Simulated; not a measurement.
# BiSb (model cell, started as NiAs type): following an unstable mode, part 2 of 3

Aim: this structure of BiSb (model cell, started as NiAs type) is to be tested for unstable modes, and one is followed downhill.

DFT PBEsol, scalar-relativistic, plane waves, PAW.

So far. Step 4 (The mode frozen in, largest atomic shift 0.08 Å): The run ends at a pressure of 0.30 GPa, with forces up to 0.036 eV/Å. Step 5 (Energy along the mode, all amplitudes (two of the runs …): The lowest of the steps tried is at 0.08 Å, 1.79 meV/atom below the parent; the bottom of the well need not coincide with a step.

The structure was built from a prototype and need not be the compound's stable phase.

### Step 6. Relaxing from the distorted cell

Starting from the lowest point found, all atoms and the cell are let go, so that strain and other modes of the same symmetry can join in.

input.yaml

```yaml
crystal:
  lattice:
    - [4.3494389625, 0.0, 0.0]
    - [1.0e-10, 7.5334492675, 0.0]
    - [0.0, 0.0, 7.7221516649]
  atoms:
    - { symbol: Bi, position: [0.5, 0.5027634451, -0.0032723685] }
    - { symbol: Bi, position: [0.0, -0.0027634451, 0.0032723685] }
    - { symbol: Bi, position: [0.5, 0.4972365549, 0.4967276315] }
    - { symbol: Bi, position: [0.0, 0.0027634451, 0.5032723685] }
    - { symbol: Sb, position: [0.0, 0.3333333333, 0.2603598069] }
    - { symbol: Sb, position: [0.5, 0.8333333333, 0.2396401931] }
    - { symbol: Sb, position: [0.5, 0.1666666667, 0.7396401931] }
    - { symbol: Sb, position: [1.0, 0.6666666667, 0.7603598069] }
kpoints:
  mp_grid: { grid: [8, 4, 4] }
hamiltonian:
  xc: pbesol
scf:
  occupations: { method: methfessel_paxton, width: 0.15 }
output:
  forces: true
  stress: true
  eigenvalues: true
  write_density: true
  write_potential: true
  elf: true
  volumetric_format: npy
relax:
  adjacent_minimum: "off"
  f_tol: 0.002
  max_steps: 120
  cell: { stress_tol: 0.03 }
```

Started as:

```
dft run input.yaml --threads 4 --pin off --max-ram 7168MiB --backend cpu --events-out ev --progress --plain --runs-dir out
```

Numbers of over 12 decimals in the logs are rounded to 6 here.

The log of the run:

```text
[...]
Crystal: 8 atoms, lattice volume = 253.026 Å³
Basis set: ecut = 420 eV, 4975 PW (Γ), exchange–correlation on 60×108×108 points (8 copies of the dense FFT grid, shifted against one another)
Bands: 72, of which v1, the nominal top of the filled ones, is band 60 counted from 1 (59 counted from 0)
Symmetry: 8 space group operations
[...]
k-points: 45 of 128
[...]
SCF iter   1: F=—  HF=-74599.719708 eV  |F-HF|=—  |Δ(HF+E_count)|=         —  Δρ=1.99e-3  dr2=6.66e-3  ethr=1.77e-3  ⟨swp⟩=6.6  Hψ=12608  notcnv=0
[...]
SCF iter   8: F=-74599.713293 eV  HF=-74599.713293 eV  |F-HF|=2.42e-8  |Δ(HF+E_count)|=   1.21e-7  S|Δr|=    0.00e0  Δρ=4.06e-6  dr2=3.33e-8  ethr=8.33e-11  ⟨swp⟩=14.2  Hψ=24179  notcnv=0
SCF 1 converged in 8 iterations: F = -74599.713293 eV  dr2 = 3.33e-8
[...]
relax step   1: F+E_penalty+E_count = -74599.71329347 eV  Δ(F+E_penalty+E_count) = +0.000e0 eV  max|allowed force component| = 2.809e-2 eV/Å  Δτ_max = 0.0000 Å  P = +0.297 GPa  Ω = 253.026 Å³  (8 SCF iters, dr2 threshold 1.00e-7 eV, accepted)
Crystal: 8 atoms, lattice volume = 255.742 Å³
Basis set: ecut = 420 eV, 5039 PW (Γ), exchange–correlation on 60×108×108 points (8 copies of the dense FFT grid, shifted against one another)
[...]
iter 1 solved again at ethr=2.82e-7 eV; its pass at ethr=3.10e-3 eV (dr2=3.38e-4 eV) is discarded
[...]
SCF iter   5: F=-74599.715450 eV  HF=-74599.715450 eV  |F-HF|=1.04e-8  |Δ(HF+E_count)|=   1.97e-8  S|Δr|=    0.00e0  Δρ=4.10e-6  dr2=7.02e-8  ethr=2.49e-10  ⟨swp⟩=11.8  Hψ=25454  notcnv=0
SCF 2 converged in 5 iterations: F = -74599.715450 eV  dr2 = 7.02e-8
relax step   2: F+E_penalty+E_count = -74599.71545038 eV  Δ(F+E_penalty+E_count) = -2.157e-3 eV  max|allowed force component| = 3.065e-2 eV/Å  Δτ_max = 0.0141 Å  P = -0.219 GPa  Ω = 255.742 Å³  energy of the carried Pulay correction = -5.209e-4 eV  (5 SCF iters, dr2 threshold 2.99e-7 eV, accepted)
Crystal: 8 atoms, lattice volume = 255.053 Å³
Basis set: ecut = 420 eV, 5023 PW (Γ), exchange–correlation on 60×108×108 points (8 copies of the dense FFT grid, shifted against one another)
[...]
SCF iter   4: F=-74599.716890 eV  HF=-74599.716890 eV  |F-HF|=1.62e-8  |Δ(HF+E_count)|=   9.88e-9  S|Δr|=    0.00e0  Δρ=4.52e-6  dr2=1.01e-7  ethr=1.61e-10  ⟨swp⟩=11.7  Hψ=24490  notcnv=0
SCF 3 converged in 4 iterations: F = -74599.716890 eV  dr2 = 1.01e-7
[...]
relax step   3: F+E_penalty+E_count = -74599.71688959 eV  Δ(F+E_penalty+E_count) = -1.439e-3 eV  max|allowed force component| = 1.997e-2 eV/Å  Δτ_max = 0.0052 Å  P = -0.041 GPa  Ω = 255.053 Å³  energy of the carried Pulay correction = -3.893e-4 eV  (4 SCF iters, dr2 threshold 1.93e-7 eV, accepted)
[... from here on, the SCF cycles and remarks between the steps are left out ...]
relax step   4: F+E_penalty+E_count = -74599.71780077 eV  Δ(F+E_penalty+E_count) = -9.112e-4 eV  max|allowed force component| = 1.366e-2 eV/Å  Δτ_max = 0.0147 Å  P = -0.020 GPa  Ω = 255.220 Å³  energy of the carried Pulay correction = -4.212e-4 eV  (6 SCF iters, dr2 threshold 2.49e-8 eV, accepted)
relax step   5: F+E_penalty+E_count = -74599.71856960 eV  Δ(F+E_penalty+E_count) = -7.688e-4 eV  max|allowed force component| = 7.551e-3 eV/Å  Δτ_max = 0.0373 Å  P = +0.056 GPa  Ω = 255.729 Å³  energy of the carried Pulay correction = -5.185e-4 eV  (7 SCF iters, dr2 threshold 1.17e-8 eV, accepted)
relax step   6: F+E_penalty+E_count = -74599.71867939 eV  Δ(F+E_penalty+E_count) = -1.098e-4 eV  max|allowed force component| = 8.058e-3 eV/Å  Δτ_max = 0.0047 Å  P = -0.010 GPa  Ω = 255.819 Å³  energy of the carried Pulay correction = -5.357e-4 eV  (5 SCF iters, dr2 threshold 2.78e-8 eV, accepted)
relax step   7: F+E_penalty+E_count = -74599.71873927 eV  Δ(F+E_penalty+E_count) = -5.988e-5 eV  max|allowed force component| = 2.301e-3 eV/Å  Δτ_max = 0.0030 Å  P = +0.002 GPa  Ω = 255.752 Å³  energy of the carried Pulay correction = -5.228e-4 eV  (6 SCF iters, dr2 threshold 4.06e-9 eV, accepted)
relax step   8: F+E_penalty+E_count = -74599.71876879 eV  Δ(F+E_penalty+E_count) = -2.952e-5 eV  max|allowed force component| = 2.088e-3 eV/Å  Δτ_max = 0.0025 Å  P = +0.005 GPa  Ω = 255.766 Å³  energy of the carried Pulay correction = -5.255e-4 eV  (7 SCF iters, dr2 threshold 3.31e-10 eV, accepted)
relax step   9: F+E_penalty+E_count = -74599.72019740 eV  Δ(F+E_penalty+E_count) = -1.429e-3 eV  max|allowed force component| = 2.904e-2 eV/Å  Δτ_max = 0.0522 Å  P = +0.096 GPa  Ω = 255.875 Å³  energy of the carried Pulay correction = -5.464e-4 eV  (9 SCF iters, dr2 threshold 2.73e-10 eV, accepted)
relax step  10: F+E_penalty+E_count = -74599.70695851 eV  Δ(F+E_penalty+E_count) = +1.324e-2 eV  max|allowed force component| = 2.113e-1 eV/Å  Δτ_max = 0.1958 Å  P = +0.681 GPa  Ω = 255.568 Å³  energy of the carried Pulay correction = -4.878e-4 eV  (8 SCF iters, dr2 threshold 1.03e-7 eV, rejected (line search))
relax step  11: F+E_penalty+E_count = -74599.73679189 eV  Δ(F+E_penalty+E_count) = -1.659e-2 eV  max|allowed force component| = 6.221e-2 eV/Å  Δτ_max = 0.0952 Å  P = +0.040 GPa  Ω = 255.287 Å³  energy of the carried Pulay correction = -4.340e-4 eV  (11 SCF iters, accepted)
relax step  12: F+E_penalty+E_count = -74599.76106899 eV  Δ(F+E_penalty+E_count) = -2.428e-2 eV  max|allowed force component| = 2.576e-2 eV/Å  Δτ_max = 0.0978 Å  P = -0.015 GPa  Ω = 254.323 Å³  energy of the carried Pulay correction = -2.494e-4 eV  (6 SCF iters, dr2 threshold 4.64e-7 eV, accepted)
relax step  13: F+E_penalty+E_count = -74599.79366325 eV  Δ(F+E_penalty+E_count) = -3.259e-2 eV  max|allowed force component| = 1.185e-1 eV/Å  Δτ_max = 0.1168 Å  P = +0.156 GPa  Ω = 252.800 Å³  energy of the carried Pulay correction = +4.364e-5 eV  (6 SCF iters, dr2 threshold 7.04e-7 eV, accepted)
relax step  14: F+E_penalty+E_count = -74599.80966685 eV  Δ(F+E_penalty+E_count) = -1.600e-2 eV  max|allowed force component| = 2.465e-1 eV/Å  Δτ_max = 0.1792 Å  P = +0.223 GPa  Ω = 249.474 Å³  energy of the carried Pulay correction = +6.897e-4 eV  (6 SCF iters, dr2 threshold 8.00e-7 eV, accepted)
relax step  15: F+E_penalty+E_count = -74599.78260903 eV  Δ(F+E_penalty+E_count) = +2.706e-2 eV  max|allowed force component| = 2.083e-1 eV/Å  Δτ_max = 0.1412 Å  P = -1.455 GPa  Ω = 254.176 Å³  energy of the carried Pulay correction = -2.211e-4 eV  (6 SCF iters, dr2 threshold 8.00e-7 eV, rejected (line search))
[...]
relax step  27: F+E_penalty+E_count = -74600.07673430 eV  Δ(F+E_penalty+E_count) = -3.280e-2 eV  max|allowed force component| = 5.917e-2 eV/Å  Δτ_max = 0.0976 Å  P = -0.417 GPa  Ω = 253.174 Å³  energy of the carried Pulay correction = -2.857e-5 eV  (11 SCF iters, accepted)
relax step  28: F+E_penalty+E_count = -74600.09321327 eV  Δ(F+E_penalty+E_count) = -1.648e-2 eV  max|allowed force component| = 3.165e-2 eV/Å  Δτ_max = 0.0972 Å  P = +0.056 GPa  Ω = 249.958 Å³  energy of the carried Pulay correction = +5.953e-4 eV  (6 SCF iters, dr2 threshold 8.00e-7 eV, accepted)
relax step  29: F+E_penalty+E_count = -74600.10005078 eV  Δ(F+E_penalty+E_count) = -6.838e-3 eV  max|allowed force component| = 3.117e-2 eV/Å  Δτ_max = 0.0733 Å  P = +0.274 GPa  Ω = 248.050 Å³  energy of the carried Pulay correction = +9.691e-4 eV  (6 SCF iters, dr2 threshold 5.20e-7 eV, accepted)
relax step  30: F+E_penalty+E_count = -74600.10503726 eV  Δ(F+E_penalty+E_count) = -4.986e-3 eV  max|allowed force component| = 1.552e-2 eV/Å  Δτ_max = 0.0360 Å  P = +0.193 GPa  Ω = 248.455 Å³  energy of the carried Pulay correction = +8.896e-4 eV  (5 SCF iters, dr2 threshold 7.01e-7 eV, accepted)
relax step  31: F+E_penalty+E_count = -74600.10673087 eV  Δ(F+E_penalty+E_count) = -1.694e-3 eV  max|allowed force component| = 1.346e-2 eV/Å  Δτ_max = 0.0627 Å  P = -0.244 GPa  Ω = 249.722 Å³  energy of the carried Pulay correction = +6.414e-4 eV  (5 SCF iters, dr2 threshold 3.98e-7 eV, accepted)
relax step  32: F+E_penalty+E_count = -74600.10723357 eV  Δ(F+E_penalty+E_count) = -5.027e-4 eV  max|allowed force component| = 2.376e-2 eV/Å  Δτ_max = 0.0331 Å  P = -0.022 GPa  Ω = 249.397 Å³  energy of the carried Pulay correction = +7.049e-4 eV  (6 SCF iters, dr2 threshold 3.00e-7 eV, accepted)
relax step  33: F+E_penalty+E_count = -74600.10760258 eV  Δ(F+E_penalty+E_count) = -3.690e-4 eV  max|allowed force component| = 1.712e-2 eV/Å  Δτ_max = 0.0474 Å  P = +0.075 GPa  Ω = 248.517 Å³  energy of the carried Pulay correction = +8.774e-4 eV  (7 SCF iters, dr2 threshold 3.53e-8 eV, accepted)
relax step  34: F+E_penalty+E_count = -74600.10861277 eV  Δ(F+E_penalty+E_count) = -1.010e-3 eV  max|allowed force component| = 3.717e-3 eV/Å  Δτ_max = 0.0220 Å  P = +0.005 GPa  Ω = 248.938 Å³  energy of the carried Pulay correction = +7.948e-4 eV  (6 SCF iters, dr2 threshold 3.83e-8 eV, accepted)
relax step  35: F+E_penalty+E_count = -74600.10864475 eV  Δ(F+E_penalty+E_count) = -3.199e-5 eV  max|allowed force component| = 1.312e-3 eV/Å  Δτ_max = 0.0041 Å  P = -0.002 GPa  Ω = 248.951 Å³  energy of the carried Pulay correction = +7.922e-4 eV  (5 SCF iters, dr2 threshold 8.63e-10 eV, accepted)
relax step  36: F+E_penalty+E_count = -74600.10864942 eV  Δ(F+E_penalty+E_count) = -4.662e-6 eV  max|allowed force component| = 1.085e-3 eV/Å  Δτ_max = 0.0030 Å  P = +0.004 GPa  Ω = 248.933 Å³  energy of the carried Pulay correction = +7.958e-4 eV  (7 SCF iters, accepted)
relax step  37: F+E_penalty+E_count = -74600.12156589 eV  Δ(F+E_penalty+E_count) = -1.292e-2 eV  max|allowed force component| = 1.088e-3 eV/Å  Δτ_max = 0.0000 Å  P = +0.127 GPa  Ω = 248.933 Å³  stress off target by 3.53e-1 GPa  SCF on the basis re-selected at this cell (its energy is not comparable with the rows above)  (7 SCF iters)
relax step  38: F+E_penalty+E_count = -74600.12268176 eV  Δ(F+E_penalty+E_count) = -1.116e-3 eV  max|allowed force component| = 3.435e-3 eV/Å  Δτ_max = 0.0042 Å  P = -0.057 GPa  Ω = 249.686 Å³  energy of the carried Pulay correction = -1.464e-4 eV  (4 SCF iters, dr2 threshold 3.12e-7 eV, accepted)
relax step  39: F+E_penalty+E_count = -74600.12323165 eV  Δ(F+E_penalty+E_count) = -5.499e-4 eV  max|allowed force component| = 2.849e-3 eV/Å  Δτ_max = 0.0038 Å  P = -0.004 GPa  Ω = 249.498 Å³  energy of the carried Pulay correction = -1.104e-4 eV  (5 SCF iters, dr2 threshold 1.01e-7 eV, accepted)
relax step  40: F+E_penalty+E_count = -74600.12326405 eV  Δ(F+E_penalty+E_count) = -3.241e-5 eV  max|allowed force component| = 5.575e-4 eV/Å  Δτ_max = 0.0025 Å  P = +0.001 GPa  Ω = 249.484 Å³  energy of the carried Pulay correction = -1.078e-4 eV  (6 SCF iters, dr2 threshold 5.07e-10 eV, accepted)
[...]
SCF iter   1: F=—  HF=-74600.123417 eV  |F-HF|=—  |Δ(HF+E_count)|=         —  Δρ=4.69e-5  dr2=1.37e-7  ethr=4.16e-7  ⟨swp⟩=3.3  Hψ=20732  notcnv=0
eigensolver tolerance schedule: the retry pair's looser diagonalisation over-reported the residual by 3651.20 of it (diagonalisation noise at 0.96 of the residual, at the tolerance the schedule requests for it); recorded, not acted on — ethr = c·dr2/N_el stays at c = 1.0e-1
SCF iter   2: F=—  HF=-74600.123369 eV  |F-HF|=—  |Δ(HF+E_count)|=   4.72e-5  S|Δr|=    0.00e0  Δρ=2.38e-5  dr2=3.51e-8  ethr=1.14e-10  ⟨swp⟩=2.9  Hψ=8183  notcnv=0
[...]
SCF iter   5: F=-74600.123374 eV  HF=-74600.123374 eV  |F-HF|=4.37e-11  |Δ(HF+E_count)|=  1.16e-10  S|Δr|=    0.00e0  Δρ=6.59e-8  dr2=9.51e-12  ethr=1.00e-12  ⟨swp⟩=8.6  Hψ=17021  notcnv=0
SCF 41 converged in 5 iterations: F = -74600.123374 eV  dr2 = 9.51e-12
relax step  41: F+E_penalty+E_count = -74600.12337428 eV  Δ(F+E_penalty+E_count) = -1.102e-4 eV  max|allowed force component| = 5.572e-4 eV/Å  Δτ_max = 0.0000 Å  P = +0.001 GPa  Ω = 249.484 Å³  stress off target by 4.87e-3 GPa  SCF on the basis re-selected at this cell (its energy is not comparable with the rows above)  (5 SCF iters)
[...]
SCF converged after 5 iterations
[...]
Free energy (F): -74600.123374 eV
[...]
Internal energy: -74600.133133 eV  (E = F + TS)
E sigma→0 (E₀):  -74600.125814 eV
Entropy (-TS):   0.009759 eV (1.220 meV/atom)
Fermi energy:    10.216220 eV
[...]
--- Forces (eV/Å), atoms counted from 1 ---
  atom   1  Bi     0.00000000     0.00042217     0.00013743
  atom   2  Bi    -0.00000000    -0.00042217    -0.00013743
  atom   3  Bi    -0.00000000    -0.00042217     0.00013743
  atom   4  Bi     0.00000000     0.00042217    -0.00013743
  atom   5  Sb     0.00000000     0.00022044     0.00055718
  atom   6  Sb     0.00000000     0.00022044    -0.00055718
  atom   7  Sb    -0.00000000    -0.00022044    -0.00055718
  atom   8  Sb    -0.00000000    -0.00022044     0.00055718
  max |Σ_I F_I| component: 1.08e-19 eV/Å
--- Stress (GPa, compression-positive) ---
       -0.002283       0.000000      -0.000000
        0.000000       0.004868      -0.000000
       -0.000000      -0.000000      -0.000302
  P = ⅓ Tr σ = 0.0008 GPa (0.008 kbar)
--- Band table (eV; the first three rows and the last of 45) ---
  k-point 0: bands = [... 56 lower, 9.1012, 9.1489, 9.2707, 9.3086, 11.0660, 11.1215, 11.5844, 11.6009, ... 8 higher]
  k-point 1: bands = [... 56 lower, 8.9051, 9.0552, 10.0842, 10.2460, 10.3117, 10.7492, 12.3045, 12.6776, ... 8 higher]
  k-point 2: bands = [... 56 lower, 9.3579, 9.3579, 9.7356, 9.7356, 11.6233, 11.6233, 11.6584, 11.6584, ... 8 higher]
  k-point 44: bands = [... 56 lower, 10.0327, 10.0327, 10.0327, 10.0327, 10.4018, 10.4018, 10.4018, 10.4018, ... 8 higher]
--- Relaxed structure (39 steps of the walk, 35 accepted, 2 SCFs on fresh bases) ---
  F+E_penalty+E_count = -74600.12337428 eV   max|allowed force component| = 5.572e-4 eV/Å   (the final SCF, on the basis selected at the relaxed cell)
  cell:  # Å, volume = 249.4839 Å³
    - [4.443610, -2.9492532522796805e-11, 0]
    - [4.191294762586928e-11, 6.314981, -4.357879608409985e-18]
    - [0, -4.467038414753213e-18, 8.890670]
  atoms:
    - { symbol: Bi, position: [0.500000, 0.503727, 0.125799] }
    - { symbol: Bi, position: [0, -0.00372654, -0.125799] }
    - { symbol: Bi, position: [0.5, 0.496273, 0.625799] }
    - { symbol: Bi, position: [0, 0.00372654, 0.374201] }
    - { symbol: Sb, position: [0, 0.495437, 0.374884] }
    - { symbol: Sb, position: [0.500000, 0.995437, 0.125116] }
    - { symbol: Sb, position: [0.500000, 0.00456318, 0.625116] }
    - { symbol: Sb, position: [1.0, 0.504563, 0.874884] }
```

Run time: 9.4 min. Hardware: 4 threads of Arm Neoverse V2, shared host; peak memory 1.1 GiB.

The steps of the relaxation (22 of 41):

```tsv
step	energy less that of the first step (eV)	largest force component (eV/Å)	pressure (GPa)	volume (Å³)
1	0.0000	0.0281	0.30	253.03
3	-0.0036	0.0200	-0.04	255.05
5	-0.0053	0.0076	0.06	255.73
7	-0.0054	0.0023	0.00	255.75
9	-0.0069	0.0290	0.10	255.88
11	-0.0235	0.0622	0.04	255.29
12	-0.0478	0.0258	-0.01	254.32
14	-0.0964	0.2465	0.22	249.47
16	-0.1365	0.0486	-0.11	249.99
18	-0.1763	0.0769	0.44	247.67
20	-0.2737	0.0494	0.55	248.78
22	-0.2825	0.0915	-0.19	252.47
24	-0.3042	0.0589	-0.28	254.69
26	-0.2975	0.2464	-1.00	253.80
28	-0.3799	0.0317	0.06	249.96
30	-0.3917	0.0155	0.19	248.45
31	-0.3934	0.0135	-0.24	249.72
33	-0.3943	0.0171	0.07	248.52
35	-0.3954	0.0013	0.00	248.95
37*	-0.4083	0.0011	0.13	248.93
39	-0.4099	0.0028	0.00	249.50
41*	-0.4101	0.0006	0.00	249.48
```

Relaxation steps marked * repeat the geometry before them on a plane-wave basis chosen anew for their cell, so energy and pressure can jump there. Other such steps can lie between the rows shown. Relaxation steps 10, 15, 21, 26 were tried and not accepted.

Forces are held to the 8 operations that the run works with; a distortion that breaks them can't arise in this run.

```tsv
cell as run	before	after	change
a (Å)	4.349	4.444	+2.2 %
b (Å)	7.533	6.315	-16.2 %
c (Å)	7.722	8.891	+15.1 %
volume (Å³/atom)	31.63	31.19	-1.4 %
```

The atoms that moved most (Å, as changes of fractional coordinates times the final cell):

```tsv
atom	dx	dy	dz	length
Sb7	0.000	-1.024	-1.018	1.444
Sb8	0.000	-1.024	1.018	1.444
Sb6	0.000	1.024	-1.018	1.444
Sb5	0.000	1.024	1.018	1.444
Bi1	0.000	0.006	1.148	1.148
Bi4	0.000	0.006	-1.148	1.148
Bi3	0.000	-0.006	1.148	1.148
Bi2	0.000	-0.006	-1.148	1.148
```

Numbers from this step:

```yaml
pressure: 7.61e-4 GPa
volume_per_atom: 31.19 Å³
```

Electrostatic potential energy in the ac plane at fractional y = 0.004, with atoms of Bi and Sb within 0.2 Å of it. With pseudopotentials it is smooth inside the atoms' cores, unlike the true potential.

Ten even steps from '_' (-83 eV) to '@' (13 eV), each cell a mean:
```
**##%%@@@@@@@@@@@@@@@@@@##**
..::**%%@@@@@@@@@@@@@@##==..
____==%%@@@@@@@@@@@@@@**::__
__..==%%@@@@@@@@@@@@@@##--__
--++##@@@@@@@@@@@@@@@@%%**==
##%%@@@@@@@@@@@@@@@@@@@@%%%%
@@@@@@@@@@%%######%%@@@@@@@@
@@@@@@@@%%##******##%%@@@@@@
@@@@@@@@##****##**##%%@@@@@@
@@@@@@@@##********##%%@@@@@@
@@@@@@@@%%####**####@@@@@@@@
%%@@@@@@@@%%%%%%%%@@@@@@@@@@
**##%%@@@@@@@@@@@@@@@@@@##**
..::**%%@@@@@@@@@@@@@@##==..
____==%%@@@@@@@@@@@@@@**::__
____==%%@@@@@@@@@@@@@@##--__
--++##@@@@@@@@@@@@@@@@%%**==
%%%%@@@@@@@@@@@@@@@@@@@@%%%%
@@@@@@@@@@%%######%%@@@@@@@@
@@@@@@@@%%##******##%%@@@@@@
@@@@@@@@##****##**##%%@@@@@@
@@@@@@@@##********##%%@@@@@@
@@@@@@@@%%####**####@@@@@@@@
@@@@@@@@@@%%%%%%%%@@@@@@@@@@
```
Columns run along a (4.4 Å; values clipped at the 3rd and 97th percentile), rows up along c (8.9 Å). Atoms in or near the plane, at fractional coordinates: Bi at (0.00, 0.87), Bi at (0.00, 0.37), Sb at (0.50, 0.13), Sb at (0.50, 0.63).

ELF in the ac plane at fractional y = 0.004, with atoms of Bi and Sb within 0.2 Å of it. It is the smooth field of the valence electrons, not physical close to the nuclei.

Values, 24 rows by 14 columns, each cell a mean:
```
0.43 0.43 0.41 0.40 0.42 0.45 0.47 0.48 0.47 0.44 0.41 0.40 0.42 0.43
0.18 0.28 0.42 0.41 0.36 0.28 0.25 0.24 0.26 0.31 0.38 0.43 0.38 0.23
0.21 0.14 0.37 0.42 0.36 0.23 0.13 0.12 0.16 0.28 0.38 0.43 0.27 0.11
0.14 0.19 0.39 0.41 0.36 0.25 0.18 0.16 0.20 0.30 0.38 0.43 0.32 0.14
0.32 0.38 0.43 0.40 0.39 0.37 0.38 0.38 0.37 0.37 0.39 0.41 0.42 0.36
0.42 0.41 0.40 0.43 0.48 0.50 0.47 0.46 0.48 0.50 0.47 0.41 0.40 0.42
0.34 0.34 0.39 0.49 0.50 0.41 0.34 0.32 0.37 0.44 0.51 0.45 0.36 0.34
0.19 0.24 0.39 0.50 0.41 0.27 0.10 0.06 0.16 0.33 0.44 0.49 0.33 0.21
0.11 0.20 0.41 0.46 0.36 0.14 0.01 0.00 0.03 0.24 0.40 0.49 0.32 0.15
0.14 0.21 0.40 0.48 0.38 0.20 0.03 0.01 0.07 0.28 0.42 0.49 0.32 0.17
0.26 0.29 0.38 0.50 0.45 0.35 0.24 0.21 0.28 0.39 0.49 0.47 0.34 0.27
0.39 0.38 0.39 0.46 0.51 0.47 0.42 0.41 0.44 0.49 0.50 0.42 0.38 0.38
0.41 0.43 0.41 0.41 0.42 0.45 0.46 0.46 0.46 0.44 0.42 0.40 0.42 0.42
0.19 0.29 0.42 0.40 0.36 0.29 0.25 0.25 0.26 0.32 0.38 0.42 0.38 0.24
0.21 0.14 0.37 0.42 0.36 0.23 0.13 0.12 0.16 0.28 0.38 0.43 0.27 0.11
0.12 0.18 0.39 0.41 0.36 0.25 0.17 0.16 0.19 0.29 0.38 0.43 0.31 0.13
0.33 0.39 0.43 0.40 0.38 0.37 0.38 0.39 0.38 0.37 0.39 0.41 0.43 0.37
0.42 0.41 0.40 0.43 0.49 0.50 0.47 0.46 0.48 0.50 0.47 0.41 0.40 0.41
0.33 0.34 0.39 0.49 0.49 0.41 0.34 0.32 0.36 0.44 0.51 0.45 0.36 0.34
0.19 0.24 0.39 0.50 0.41 0.27 0.11 0.07 0.16 0.33 0.44 0.49 0.33 0.21
0.12 0.20 0.41 0.47 0.36 0.15 0.01 0.00 0.03 0.25 0.40 0.49 0.32 0.15
0.14 0.21 0.40 0.48 0.38 0.20 0.03 0.01 0.07 0.28 0.42 0.49 0.32 0.17
0.26 0.29 0.38 0.50 0.45 0.35 0.24 0.20 0.28 0.39 0.49 0.47 0.34 0.27
0.38 0.38 0.39 0.46 0.52 0.48 0.42 0.41 0.44 0.50 0.51 0.42 0.38 0.38
```
Columns run along a (4.4 Å), rows up along c (8.9 Å). Atoms in or near the plane, at fractional coordinates: Bi at (0.00, 0.87), Bi at (0.00, 0.37), Sb at (0.50, 0.13), Sb at (0.50, 0.63).

(Continued in part 3 of 3.)

[Logs are printed without paths, hosts, clocks, repeated set-up lines and the standing remarks that a program may print on its own settings, such as how far it seeks lower states.]

[Hosts, paths, dates, database ids (printed as entryN), source tags and the programs' standing remarks are cut or masked in the printed files.]
